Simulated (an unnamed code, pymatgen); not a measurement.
# From a powder pattern to the unit cell

Radiation: neutrons of λ = 1.225 Å. One phase. It contains Ba, Ru and N.

Simulated with pymatgen: kinematic powder neutron diffraction, constant wavelength, bound coherent scattering lengths of natural elements, Lorentz factor 1/(sin² θ cos θ), nuclear scattering alone; no thermal factor. Listed are the 25 strongest lines between 0° and 65°.

| 2θ (°) | I |
| --- | --- |
| 12.410 | 58.7 |
| 20.069 | 7.5 |
| 24.969 | 2.8 |
| 26.805 | 100.0 |
| 27.095 | 8.3 |
| 29.902 | 17.6 |
| 37.176 | 41.5 |
| 38.694 | 64.5 |
| 40.788 | 24.0 |
| 43.964 | 3.4 |
| 46.604 | 3.6 |
| 47.160 | 88.8 |
| 47.697 | 69.9 |
| 48.785 | 4.0 |
| 51.234 | 3.1 |
| 55.236 | 4.2 |
| 55.875 | 34.5 |
| 57.478 | 13.5 |
| 58.910 | 7.6 |
| 61.839 | 21.2 |
| 62.126 | 2.3 |
| 63.029 | 22.4 |
| 63.176 | 3.8 |
| 63.935 | 5.3 |
| 64.667 | 9.4 |

Q: What are the crystal system, the lattice parameters and the possible space groups?

The lines index on tetragonal axes, where 1/d² = (h² + k²)/a² + l²/c². Least squares over the listed lines gives 1/a² = 0.073137 and 1/c² = 0.007786 Å⁻².

```
2θ (°)  1/d² obs  hkl  1/d² calc
12.410   0.03114  002    0.03114
20.069   0.08093  101    0.08092
24.969   0.12457  004    0.12457
26.805   0.14321  103    0.14321
27.095   0.14627  110    0.14627
29.902   0.17742  112    0.17742
37.176   0.27084  114    0.27084
38.694   0.29255  200    0.29255
40.788   0.32369  202    0.32369
43.964   0.37348  211    0.37347
46.604   0.41711  204    0.41712
47.160   0.42655  116    0.42655
47.697   0.43575  213    0.43575
48.785   0.45463  107    0.45463
51.234   0.49827  008    0.49827
55.236   0.57283  206    0.57283
55.875   0.58509  220    0.58510
57.478   0.61625  222    0.61624
58.910   0.64455  118    0.64455
61.839   0.70377  109    0.70377
62.126   0.70967  224    0.70966
63.029   0.72831  303    0.72830
63.176   0.73136  310    0.73137
63.935   0.74717  217    0.74718
64.667   0.76251  312    0.76251
```

Cell: a = 3.6977 Å, c = 11.3333 Å; volume 155.0 Å³.

All indices obey h+k+l=2n, so the lattice is body-centred (I). The space group sets no further condition on zones or rows. Absences alone leave I4, I-4, I4/m, I422, I4mm, I-4m2, I-42m and I4/mmm; intensities must choose among them.

The lines alone don't give the cell's content. In the model, 2 formula units of BaRu2N2 fill the cell, 15.5 Å³ a site, density 7.88 g/cm³.

Structure used (BaRu₂N₂, I4/mmm (no. 139)):

| site | atom | x | y | z |
| --- | --- | --- | --- | --- |
| 2a | Ba | 0 | 0 | 0 |
| 4d | Ru | 1/2 | 0 | 1/4 |
| 4e | N | 0 | 0 | 0.3394 |

A made-up structure: cell and coordinates come from a PBE relaxation of a made-up starting structure.

Measured cost of the runs behind these results (BaRu2N2), all on 4 threads of Arm Neoverse V1, shared host:

| program | run | level | atoms | k-mesh | cutoff | wall time |
| --- | --- | --- | --- | --- | --- | --- |
| pymatgen | neutron powder pattern | – | – | – | – | 1.5 s |
| unnamed code | cell relaxation | PBE | 5 | 10×10×10 | 420 eV | 36 s |

[Logs are printed without paths, hosts, clocks, repeated set-up lines and the standing remarks that a program may print on its own settings, such as how far it seeks lower states.]

[A formula made up here can match a known compound.]
